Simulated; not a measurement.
# A GaN/AlN heterostructure: alignment and tunnelling, part 4 of 5

Aim: the band alignment of GaN/AlN and what a thin layer of the second crystal passes. The lead is GaN zinc blende(111) and the layer set into it AlN zinc blende(111), on a common net of side 3.217 Å (+0.0 % and +3.4 % against typed lattice constants near PBE's). Layer spacings come from each crystal relaxed along the normal on that net, and the joins take bond lengths estimated from both crystals. The first steps treat the bulk crystals alone. LDA has lattice constants of its own, so the true strain differs. A measured valence offset exists (0.60 eV, GaN higher) and is compared at the end.

LDA DFT, plane waves, PAW files (the session's first sound run).

So far. Step 9 (T(E) of the stack, stack GaN 14 / AlN 12, barrier …): At the listed wavevectors the lead's channels close after +0.18 eV and open again at +1.86 eV (grid energies). At +2.06 eV, 0.2 eV over the upper of these grid energies, the mean transmission is 0.0084, and at -0.02 eV it is 0.019. In the worse lead the potential repeats within 44 meV, which the program flags as too much for a lead, so a field runs through the lead, as a polar stacking gives, or the lead is short.

### 12. The alignment as a diagram

This step: Band alignment, LDA DFT, plane waves, PAW files.

No new run: the edges on one scale.

Band alignment, in eV, zero at the valence edge of the left side:

|  | conduction bottom | valence top |
| --- | --- | --- |
| GaN (LDA) | 1.60 | 0.00 |
| AlN (LDA) | 2.10 | -0.75 |

### 13. Relaxation

This step: LDA DFT, plane waves, PAW files.

The stack is relaxed at a fixed cell, since the spacings at the joins were only estimated. The total length stays as laid. The atoms in the middle of the lead are held.

input.yaml reads:

```yaml
crystal:
  lattice:
    - [3.217, 0.0, 0.0]
    - [-1.6085, 2.786003724, 0.0]
    - [1.6085, -0.928667908, 32.6270502033]
  atoms:
    - { symbol: "N", position: [0.0, 0.0, 0.0] }
    - { symbol: Ga, position: [0.3270501231, 0.6729498769, 0.0188496307] }
    - { symbol: "N", position: [0.3072968045, 0.6927031955, 0.0781095866] }
    - { symbol: Ga, position: [0.6343469276, 0.3656530724, 0.0969592172] }
    - { symbol: "N", position: [0.6145936089, 0.3854063911, 0.1562191732] }
    - { symbol: Ga, position: [-0.0583562679, 0.0583562679, 0.1750688038] }
    - { symbol: "N", position: [-0.0781095866, 0.0781095866, 0.2343287598] }
    - { symbol: Ga, position: [0.2489405365, 0.7510594635, 0.2531783904] }
    - { symbol: "N", position: [0.2291872179, 0.7708127821, 0.3124383464] }
    - { symbol: Ga, position: [0.556237341, 0.443762659, 0.331287977] }
    - { symbol: "N", position: [0.5364840223, 0.4635159777, 0.390547933] }
    - { symbol: Ga, position: [-0.1364658545, 0.1364658545, 0.4093975636] }
    - { symbol: "N", position: [-0.1562191732, 0.1562191732, 0.4686575196] }
    - { symbol: Ga, position: [0.1708309499, 0.8291690501, 0.4875071502] }
    - { symbol: "N", position: [0.1512621199, 0.8487378801, 0.5462136403] }
    - { symbol: Al, position: [0.4786980247, 0.5213019753, 0.5639059258] }
    - { symbol: "N", position: [0.459415848, 0.540584152, 0.621752456] }
    - { symbol: Al, position: [-0.2131482471, 0.2131482471, 0.6394447414] }
    - { symbol: "N", position: [-0.2324304239, 0.2324304239, 0.6972912716] }
    - { symbol: Al, position: [0.095005481, 0.904994519, 0.7149835571] }
    - { symbol: "N", position: [0.0757233042, 0.9242766958, 0.7728300873] }
    - { symbol: Al, position: [0.4031592091, 0.5968407909, 0.7905223727] }
    - { symbol: "N", position: [0.3838770324, 0.6161229676, 0.8483689029] }
    - { symbol: Al, position: [-0.2886870628, 0.2886870628, 0.8660611884] }
    - { symbol: "N", position: [-0.3079692395, 0.3079692395, 0.9239077186] }
    - { symbol: Al, position: [0.0194666653, 0.9805333347, 0.941600004] }
kpoints:
  mp_grid: { grid: [12, 12, 1] }
scf:
  occupations: { method: fixed }
  max_iter: 120
hamiltonian:
  xc: lda
output:
  eigenvalues: false
  forces: true
relax:
  f_tol: 0.03
  max_steps: 40
  constraints: [{ sites: [2, 3, 4, 5, 6, 7, 8, 9, 10, 11] }]
```

Command:

```
dft run input.yaml --threads 4 --pin off --max-ram 16384MiB --backend cpu --events-out ev --progress --plain --runs-dir out
```

Numbers of over 12 decimals in the logs are rounded to 6 here.

The program printed:

```text
[...]
settings of this run that can trade accuracy for cost: output.eigenvalues: false. Do not mix this run's numbers with those of runs without the same settings; the input reference describes each key
[...]
Crystal: 26 atoms, lattice volume = 292.422 Å³
Basis set: ecut = 420 eV, 5803 PW (Γ)
Bands: 113, of which v1, the nominal top of the filled ones, is band 87 counted from 1 (86 counted from 0)
Symmetry: 2 space group operations
k-points: 43 of 144 (time reversal used)
[...]
SCF iter   1: F=—  HF=-33912.567602 eV  |F-HF|=—  |Δ(HF+E_count)|=         —  Δρ=1.14e-2  dr2=4.22e-1  ethr=1.77e-3  ⟨swp⟩=4.8  Hψ=15751  notcnv=0  defer=1007
[...]
SCF iter   6: F=-33912.443812 eV  HF=-33912.443814 eV  |F-HF|=1.61e-6  |Δ(HF+E_count)|=   1.42e-5  Δρ=2.60e-5  dr2=2.02e-6  ethr=1.29e-8  ⟨swp⟩=4.0  Hψ=15938  notcnv=0
SCF 1 converged in 6 iterations: F = -33912.443812 eV  dr2 = 2.02e-6
[...]
relax step   1: F+E_penalty+E_count = -33912.44381238 eV  Δ(F+E_penalty+E_count) = +0.000e0 eV  max|allowed force component| = 5.355e-1 eV/Å  Δτ_max = 0.0000 Å  (6 SCF iters, dr2 threshold 2.25e-5 eV, accepted)
[...]
SCF iter   4: F=-33912.453945 eV  HF=-33912.453952 eV  |F-HF|=7.42e-6  |Δ(HF+E_count)|=   3.69e-5  Δρ=5.30e-5  dr2=1.04e-5  ethr=1.03e-8  ⟨swp⟩=2.6  Hψ=16246  notcnv=0
SCF 2 converged in 4 iterations: F = -33912.453945 eV  dr2 = 1.04e-5
relax step   2: F+E_penalty+E_count = -33912.45394478 eV  Δ(F+E_penalty+E_count) = -1.013e-2 eV  max|allowed force component| = 2.450e-1 eV/Å  Δτ_max = 0.0191 Å  (4 SCF iters, dr2 threshold 1.79e-5 eV, accepted)
SCF iter   1: F=—  HF=-33912.459209 eV  |F-HF|=—  |Δ(HF+E_count)|=         —  Δρ=1.37e-3  dr2=5.18e-3  ethr=3.15e-5  ⟨swp⟩=3.6  Hψ=9222  notcnv=0  defer=817
[...]
SCF iter   5: F=-33912.457436 eV  HF=-33912.457438 eV  |F-HF|=2.03e-6  |Δ(HF+E_count)|=   2.42e-6  Δρ=2.47e-5  dr2=1.52e-6  ethr=2.16e-9  ⟨swp⟩=4.0  Hψ=15794  notcnv=0
SCF 3 converged in 5 iterations: F = -33912.457436 eV  dr2 = 1.52e-6
[...]
relax step   3: F+E_penalty+E_count = -33912.45743622 eV  Δ(F+E_penalty+E_count) = -3.491e-3 eV  max|allowed force component| = 2.449e-2 eV/Å  Δτ_max = 0.0160 Å  (5 SCF iters, dr2 threshold 3.75e-6 eV, accepted)
[...]
SCF iter   4: F=-33912.457437 eV  HF=-33912.457438 eV  |F-HF|=3.04e-8  |Δ(HF+E_count)|=   8.22e-9  Δρ=3.56e-6  dr2=4.06e-8  ethr=5.75e-11  ⟨swp⟩=3.5  Hψ=12420  notcnv=0
SCF 4 converged in 4 iterations: F = -33912.457437 eV  dr2 = 4.06e-8
relax step   4: F+E_penalty+E_count = -33912.45743749 eV  Δ(F+E_penalty+E_count) = -1.274e-6 eV  max|allowed force component| = 2.492e-2 eV/Å  Δτ_max = 0.0000 Å  (4 SCF iters, accepted)
SCF converged after 4 iterations
Free energy (F): -33912.457437 eV
[...]
Internal energy: -33912.457437 eV  (E = F + TS)
E sigma→0 (E₀):  -33912.457437 eV
Fermi energy:    8.143545 eV
[...]
--- Forces (eV/Å), atoms counted from 1 ---
  atom   1  N     -0.00000148     0.00000086     0.00656011
  atom   2  Ga     0.00000018    -0.00000011     0.00477346
  atom   3  N     -0.00001024     0.00000591     0.03330907
  atom   4  Ga     0.00000654    -0.00000377    -0.04326960
  atom   5  N     -0.00000605     0.00000349     0.03646821
  atom   6  Ga     0.00000622    -0.00000359    -0.03748083
  atom   7  N     -0.00000686     0.00000396     0.03790756
  atom   8  Ga     0.00000545    -0.00000314    -0.03809692
  atom   9  N     -0.00000572     0.00000330     0.03832365
  atom  10  Ga     0.00000554    -0.00000320    -0.03836405
  atom  11  N     -0.00000654     0.00000378     0.04090765
  atom  12  Ga     0.00000689    -0.00000398    -0.02960373
  atom  13  N     -0.00000086     0.00000050     0.00066299
  atom  14  Ga     0.00000209    -0.00000121     0.01319469
  atom  15  N      0.00000222    -0.00000128     0.01051132
  atom  16  Al    -0.00000180     0.00000104    -0.01219166
  atom  17  N      0.00000416    -0.00000240    -0.00007906
  atom  18  Al    -0.00000164     0.00000095    -0.00603831
  atom  19  N      0.00000083    -0.00000048    -0.00622912
  atom  20  Al    -0.00000119     0.00000069     0.00340158
  atom  21  N      0.00000124    -0.00000071    -0.00811589
  atom  22  Al    -0.00000122     0.00000070     0.00629242
  atom  23  N      0.00000188    -0.00000109    -0.00433887
  atom  24  Al    -0.00000098     0.00000057     0.01157155
  atom  25  N      0.00000250    -0.00000144     0.00468603
  atom  26  Al    -0.00000130     0.00000075    -0.02492323
  max |Σ_I F_I| component: 1.61e-4 eV/Å
--- Relaxed structure (4 steps of the walk, 4 accepted, 0 SCFs on fresh bases) ---
  F+E_penalty+E_count = -33912.45743749 eV   max|allowed force component| = 2.492e-2 eV/Å
  atoms:
    - { symbol: N, position: [7.253318225338954e-5, -7.25331822533894e-5, -0.000219012] }
    - { symbol: Ga, position: [0.327041, 0.672959, 0.018876] }
    - { symbol: N, position: [0.307297, 0.692703, 0.078110] }
    - { symbol: Ga, position: [0.634347, 0.365653, 0.096959] }
    - { symbol: N, position: [0.614594, 0.385406, 0.156219] }
    - { symbol: Ga, position: [-0.058356, 0.058356, 0.175069] }
    - { symbol: N, position: [-0.078110, 0.0781095866, 0.234329] }
    - { symbol: Ga, position: [0.248941, 0.751059, 0.253178] }
    - { symbol: N, position: [0.229187, 0.770813, 0.312438] }
    - { symbol: Ga, position: [0.556237, 0.443762659, 0.331287977] }
    - { symbol: N, position: [0.536484, 0.463516, 0.390548] }
    - { symbol: Ga, position: [-0.136466, 0.136466, 0.409398] }
    - { symbol: N, position: [-0.156224, 0.156224, 0.468673] }
    - { symbol: Ga, position: [0.170783, 0.829217, 0.487650] }
    - { symbol: N, position: [0.150904, 0.849096, 0.547287] }
    - { symbol: Al, position: [0.478459, 0.521541, 0.564624] }
    - { symbol: N, position: [0.459187, 0.540813, 0.622439] }
    - { symbol: Al, position: [-0.213412, 0.213412, 0.640235] }
    - { symbol: N, position: [-0.232673, 0.232673, 0.698019] }
    - { symbol: Al, position: [0.094736, 0.905264, 0.715790] }
    - { symbol: N, position: [0.075477, 0.924523, 0.773568] }
    - { symbol: Al, position: [0.402889, 0.597111, 0.791330] }
    - { symbol: N, position: [0.383632, 0.616368, 0.849103] }
    - { symbol: Al, position: [-0.288960, 0.288960, 0.866877] }
    - { symbol: N, position: [-0.308224, 0.308224, 0.924670] }
    - { symbol: Al, position: [0.019235, 0.980765, 0.942292] }
[...]
```

Run time: 1.8 min. Hardware: 4 threads of Arm Neoverse V1, shared host; peak memory 1.4 GiB; 7.3 min of CPU time.

Step by step:

| step | energy less that of the first step (eV) | largest force component (eV/Å) |
| --- | --- | --- |
| 1 | 0.0000 | 0.5355 |
| 2 | -0.0101 | 0.2450 |
| 3 | -0.0136 | 0.0245 |
| 4 | -0.0136 | 0.0249 |

The atoms that moved most (Å):

| atom | dx | dy | dz | length |
| --- | --- | --- | --- | --- |
| N15 | 0.000 | 0.000 | 0.035 | 0.035 |
| Al24 | 0.000 | 0.000 | 0.027 | 0.027 |
| Al22 | 0.000 | 0.000 | 0.026 | 0.026 |
| Al20 | 0.000 | 0.000 | 0.026 | 0.026 |
| Al18 | 0.000 | 0.000 | 0.026 | 0.026 |
| N25 | 0.000 | 0.000 | 0.025 | 0.025 |
| N21 | 0.000 | 0.000 | 0.024 | 0.024 |
| N23 | 0.000 | 0.000 | 0.024 | 0.024 |

The relaxed structure:

```cif
data_structure
_symmetry_space_group_name_H-M 'P 1'
_symmetry_Int_Tables_number 1
_cell_length_a 3.2170
_cell_length_b 3.2170
_cell_length_c 32.6799
_cell_angle_alpha 92.821
_cell_angle_beta 87.179
_cell_angle_gamma 120.000
_cell_volume 292.42
loop_
_atom_site_label
_atom_site_type_symbol
_atom_site_fract_x
_atom_site_fract_y
_atom_site_fract_z
_atom_site_occupancy
N1 N 0.00007 0.99993 0.99978 1
Ga2 Ga 0.32704 0.67296 0.01888 1
N3 N 0.30730 0.69270 0.07811 1
Ga4 Ga 0.63435 0.36565 0.09696 1
N5 N 0.61459 0.38541 0.15622 1
Ga6 Ga 0.94164 0.05836 0.17507 1
N7 N 0.92189 0.07811 0.23433 1
Ga8 Ga 0.24894 0.75106 0.25318 1
N9 N 0.22919 0.77081 0.31244 1
Ga10 Ga 0.55624 0.44376 0.33129 1
N11 N 0.53648 0.46352 0.39055 1
Ga12 Ga 0.86353 0.13647 0.40940 1
N13 N 0.84378 0.15622 0.46867 1
Ga14 Ga 0.17078 0.82922 0.48765 1
N15 N 0.15090 0.84910 0.54729 1
Al16 Al 0.47846 0.52154 0.56462 1
N17 N 0.45919 0.54081 0.62244 1
Al18 Al 0.78659 0.21341 0.64024 1
N19 N 0.76733 0.23267 0.69802 1
Al20 Al 0.09474 0.90526 0.71579 1
N21 N 0.07548 0.92452 0.77357 1
Al22 Al 0.40289 0.59711 0.79133 1
N23 N 0.38363 0.61637 0.84910 1
Al24 Al 0.71104 0.28896 0.86688 1
N25 N 0.69178 0.30822 0.92467 1
Al26 Al 0.01924 0.98076 0.94229 1
```

This step gave:

| Property | Result |
| --- | --- |
| free energy | -33912.4574 eV |
| Fermi energy | 8.144 eV |

The largest force component on a free atom ends at 0.025 eV/Å.

### 14. T(E) with relaxed joins, stack GaN 14 / AlN 12, barrier thickness 14.81 Å

This step: LDA DFT, plane waves, PAW files; ballistic transmission by layer matching, the first crystal as both leads.

T(E) again on the relaxed positions.

input.yaml reads:

```yaml
crystal:
  lattice:
    - [3.217, 0.0, 0.0]
    - [-1.6085, 2.786003724, 0.0]
    - [1.6085, -0.928667908, 32.6270502033]
  atoms:
    - { symbol: "N", position: [7.25332e-05, -7.25332e-05, -0.0002190123] }
    - { symbol: Ga, position: [0.3270408592, 0.6729591408, 0.0188764256] }
    - { symbol: "N", position: [0.3072968045, 0.6927031955, 0.0781095866] }
    - { symbol: Ga, position: [0.6343469276, 0.3656530724, 0.0969592172] }
    - { symbol: "N", position: [0.6145936089, 0.3854063911, 0.1562191732] }
    - { symbol: Ga, position: [-0.0583562679, 0.0583562679, 0.1750688038] }
    - { symbol: "N", position: [-0.0781095866, 0.0781095866, 0.2343287598] }
    - { symbol: Ga, position: [0.2489405365, 0.7510594635, 0.2531783904] }
    - { symbol: "N", position: [0.2291872179, 0.7708127821, 0.3124383464] }
    - { symbol: Ga, position: [0.556237341, 0.443762659, 0.331287977] }
    - { symbol: "N", position: [0.5364840223, 0.4635159777, 0.390547933] }
    - { symbol: Ga, position: [-0.1364658545, 0.1364658545, 0.4093975636] }
    - { symbol: "N", position: [-0.1562243357, 0.1562243357, 0.4686729053] }
    - { symbol: Ga, position: [0.1707833064, 0.8292166936, 0.4876502582] }
    - { symbol: "N", position: [0.1509043194, 0.8490956806, 0.5472873735] }
    - { symbol: Al, position: [0.4784586542, 0.5215413458, 0.564624179] }
    - { symbol: "N", position: [0.4591869485, 0.5408130515, 0.622438721] }
    - { symbol: Al, position: [-0.2134120077, 0.2134120077, 0.6402354011] }
    - { symbol: "N", position: [-0.2326732696, 0.2326732696, 0.6980192136] }
    - { symbol: Al, position: [0.0947362705, 0.9052637295, 0.7157904113] }
    - { symbol: "N", position: [0.0754771397, 0.9245228603, 0.7735675746] }
    - { symbol: Al, position: [0.4028894511, 0.5971105489, 0.7913304134] }
    - { symbol: "N", position: [0.3836318205, 0.6163681795, 0.8491030252] }
    - { symbol: Al, position: [-0.2889596569, 0.2889596569, 0.8668773024] }
    - { symbol: "N", position: [-0.3082239752, 0.3082239752, 0.9246702683] }
    - { symbol: Al, position: [0.0192353777, 0.9807646223, 0.9422921005] }
kpoints:
  mp_grid: { grid: [12, 12, 1] }
scf:
  occupations: { method: fixed }
  max_iter: 120
hamiltonian:
  xc: lda
output:
  eigenvalues: true
  transmission:
    leads: [[6, 8]]
    kpoints: [[0.0, 0.0]]
    e_range: [-1.5, 3.6]
    de: 0.06
  write_potential: true
  write_density: true
  volumetric_format: npy
checkpoint:
  write: relaxed.run
  compress: false
  write_wavefunctions: false
```

The program printed:

```text
Warning: the atoms were moved onto the symmetric positions of the space group found under crystal.symmetry.tolerance 1.0e-5 (fractional; no operation is sought that the atoms, as they stand in a round, miss by more than twice it, and no atom is moved by as much as it), and the run uses the moved positions. Before a round's move an operation carried an atom to 4.06e-6 Å from where it should land, the largest such dist [...]
[...]
Crystal: 26 atoms, lattice volume = 292.422 Å³
Basis set: ecut = 420 eV, 5803 PW (Γ)
Bands: 113, of which v1, the nominal top of the filled ones, is band 87 counted from 1 (86 counted from 0)
Symmetry: 2 space group operations
k-points: 43 of 144 (time reversal used)
[...]
SCF iter   1: F=—  HF=-33912.579188 eV  |F-HF|=—  |Δ(HF+E_count)|=         —  Δρ=1.14e-2  dr2=4.10e-1  ethr=1.77e-3  ⟨swp⟩=4.8  Hψ=16145  notcnv=0  defer=991
[...]
SCF iter   8: F=-33912.457437 eV  HF=-33912.457438 eV  |F-HF|=1.50e-8  |Δ(HF+E_count)|=   9.21e-8  Δρ=2.74e-6  dr2=2.67e-8  ethr=5.75e-11  ⟨swp⟩=17.6  Hψ=27985  notcnv=0
SCF 1 converged in 8 iterations: F = -33912.457437 eV  dr2 = 2.67e-8
[...]
transmission: 8 of 42 steps passed
transmission: 12 of 42 steps passed
[...]
transmission: 42 of 42 steps passed
SCF converged after 8 iterations
Free energy (F): -33912.457437 eV
[...]
Internal energy: -33912.457437 eV  (E = F + TS)
E sigma→0 (E₀):  -33912.457437 eV
Fermi energy:    8.143524 eV
[...]
--- Band table (eV; the first three rows and the last of 43) ---
  k-point 0: bands = [... 83 lower, 7.9686, 8.1167, 8.1167, 8.1435, 10.1545, 10.7294, 11.1185, 11.6653, ... 22 higher]
  k-point 1: bands = [... 83 lower, 7.8450, 7.9022, 8.0570, 8.1114, 10.6878, 11.1346, 11.5137, 11.9852, ... 22 higher]
  k-point 2: bands = [... 83 lower, 7.6665, 7.7145, 7.8829, 7.9473, 11.5692, 11.8927, 12.2644, 12.6329, ... 22 higher]
  k-point 42: bands = [... 83 lower, 7.0119, 7.0979, 7.1534, 7.2461, 10.7715, 11.2626, 11.5502, 12.0933, ... 22 higher]
--- Transmission ---
  basis      : 85 plane waves across, 42 finite elements along
  points     : 1, as listed
[...]
channels       : 0.000000e0 a spin
[...]
slowest decay  : 0.1267 /Å at (0.0000, 0.0000)
  junction   : crystal 0 to crystal 0, 8.92 to 39.00 Å
    transmission   : 0.000000e0 a spin
[...]
```

Elapsed: 64 s, on 4 threads; peak memory 1.5 GiB.

Numbers from this step:

```
gap on the k-mesh                : 2.011 eV
potential step in the lower lead : 37.4 meV
```

One spin. Table of transmission, mean over the listed wavevectors by energy, zero at the highest filled level on the SCF mesh:

| energy (eV) | transmission, mean over the listed wavevectors |
| --- | --- |
| -1.380 | 0.797 |
| -1.200 | 0.880 |
| -1.020 | 1.40 |
| -0.780 | 0.789 |
| -0.600 | 0.420 |
| -0.420 | 0.195 |
| -0.180 | 0.0703 |
| 0.000 | 0.0300 |
| 0.180 | 1.0e-4 |
| 0.420 | 0 |
| 0.600 | 0 |
| 0.780 | 0 |
| 1.020 | 0 |
| 1.200 | 0 |
| 1.380 | 0 |
| 1.620 | 0 |
| 1.800 | 4.2e-4 |
| 1.980 | 0.00395 |
| 2.220 | 0.00959 |
| 2.400 | 0.0177 |
| 2.580 | 0.0347 |
| 2.820 | 0.0997 |
| 3.000 | 0.249 |
| 3.180 | 0.611 |
| 3.420 | 0.998 |
| 3.600 | 0.855 |

At the listed wavevectors the lead's channels close after +0.18 eV and open again at +1.80 eV (grid energies). At +2.00 eV, 0.2 eV over the upper of these grid energies, the mean transmission is 0.0043, and at -0.02 eV it is 0.034. In the worse lead the potential repeats within 37 meV, which the program flags as too much for a lead, so a field runs through the lead, as a polar stacking gives, or the lead is short.

### 15. Band offsets on the relaxed joins

This step: Band offsets by the line-up of averaged potentials, LDA DFT, plane waves, PAW files.

The spacings at the joins set the interface dipole, so the alignment is repeated on the relaxed stack.

align.yaml reads:

```yaml
offset:
  left: { bulk: { run: GaN.run }, window: [5.725, 10.822], period: 2.5485 }
  right: { bulk: { run: AlN.run }, window: [22.143, 27.073], period: 2.4646 }
  interface: { run: relaxed.run, axis: 3 }
```

Command:

```
dft align-bands align.yaml -- --threads 4 --pin off
```

The program printed:

```text
valence offset -0.583 eV, conduction offset +0.669 eV (right less left)
[...]
line-up +0.3758 eV
[...]
```

Elapsed: 0.1 s, on 4 threads.

This step gave:

| Item | Value |
| --- | --- |
| valence-band offset | -0.5832 eV |
| conduction-band offset | 0.6694 eV |
| line-up of the mean potentials | 0.3758 eV |
| climb of the potential across the left window | -0.07430 eV |
| climb of the potential across the right window | 0.07235 eV |

The valence offset is -0.58 eV. The program warns that the averaged potential varies by up to 0.074 eV inside a window, over its limit of 0.03 eV, so these middles are not quite bulk-like. The climbs have opposite signs, a built-in field, so the offset depends on where the windows lie. By hand: the valence edge lies +4.299 eV from the mean potential in the first crystal and +3.340 eV in the second, and the means differ by +0.376 eV across the join, so the offset is (+3.340) − (+4.299) + (+0.376) = -0.583 eV.

[end of part 4 of 5]

[Logs are printed without paths, hosts, clocks, repeated set-up lines and the standing remarks that a program may print on its own settings, such as how far it seeks lower states.]

[Hosts, paths, dates, database ids (printed as entryN), source tags and the programs' standing remarks are cut or masked in the printed files.]
